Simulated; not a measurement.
# 1T-GeClI bilayer, AA: gap against applied field, fitted and tested on a withheld row

System: 1T-GeClI bilayer, AA, 2 I, 2 Ge and 2 Cl in the cell. Cell as run: a = 4.069, b = 4.069, c = 27.573 Å, angles 90.0, 90.0, 120.0°, 6 atoms. From the study “1T-GeClI bilayer (AA) in a perpendicular field”.

Method: plane-wave DFT, PBE-D3(BJ), built-in PAW; response to a field along the normal, atoms held. The program's warnings: xc potential rough in thin density. Semilocal functionals give gaps that are too small, and excitons are not included. The field series itself is without spin-orbit coupling.

The smaller of the gaps on the path and on the k-mesh, counted as 0 under 0.03 eV.

Computed values, one withheld:

| applied field (V/Å) | gap (eV) |
| --- | --- |
| -0.05 | 2.0089 |
| 0 | 1.9373 |
| 0.05 | ? |
| 0.1 | 1.7943 |
| 0.2 | 1.6514 |
| 0.3 | 1.5095 |

**Question.** What gap should the row at applied field = 0.05 V/Å hold? Fit a suitable law to the other rows.

**Law.** A field shifts band edges to first order where they sit on different layers and to second order through mixing, so the gap is fitted as a parabola in the field. In symbols, E_g = c0 + c1 F + c2 F², with gap in eV.

**Fit.** Least squares on 5 rows gives c0 = 1.93725, c1 = -1.43304 and c2 = 0.023291.

| applied field (V/Å) | computed | fit | computed − fit |
| --- | --- | --- | --- |
| -0.05 | 2.0089 | 2.00896 | -0.00006 |
| 0 | 1.9373 | 1.93725 | 0.00005 |
| 0.1 | 1.7943 | 1.79418 | 0.00012 |
| 0.2 | 1.6514 | 1.65157 | -0.00017 |
| 0.3 | 1.5095 | 1.50943 | 0.00007 |

The linear term is -1.43 eV per V/Å and the quadratic one 0.0233 eV per (V/Å)².

**Prediction.** At applied field = 0.05 V/Å the law predicts 1.86566 eV. The computed value is 1.8658 eV, 0.00014 above the prediction (under 0.1 % of it). The row lies between fitted rows, so this is an interpolation. The miss is 1.4 times the rms residual of the fit, 0.00011.

Wall times in the study that this comes from, which may hold more runs than are used here (PBE-D3(BJ), GeICl, 6 atoms, k-mesh 18×18×1, cutoff 420 eV), all on 4 threads of Intel Xeon Platinum 8559C (Emerald Rapids), shared host:

| run | runs | wall time |
| --- | --- | --- |
| SCF, bands and DOS | 2 | 24 to 27 s each |
| SCF and bands | 4 | 18 to 19 s each |

[Hosts, paths, dates, database ids (printed as entryN), source tags and the programs' standing remarks are cut or masked in the printed files.]

[Maps of the electrostatic potential energy from the program leave out the sawtooth potential of an applied field or a dipole correction, so their vacuum need not be flat; planar profiles and work functions include it.]
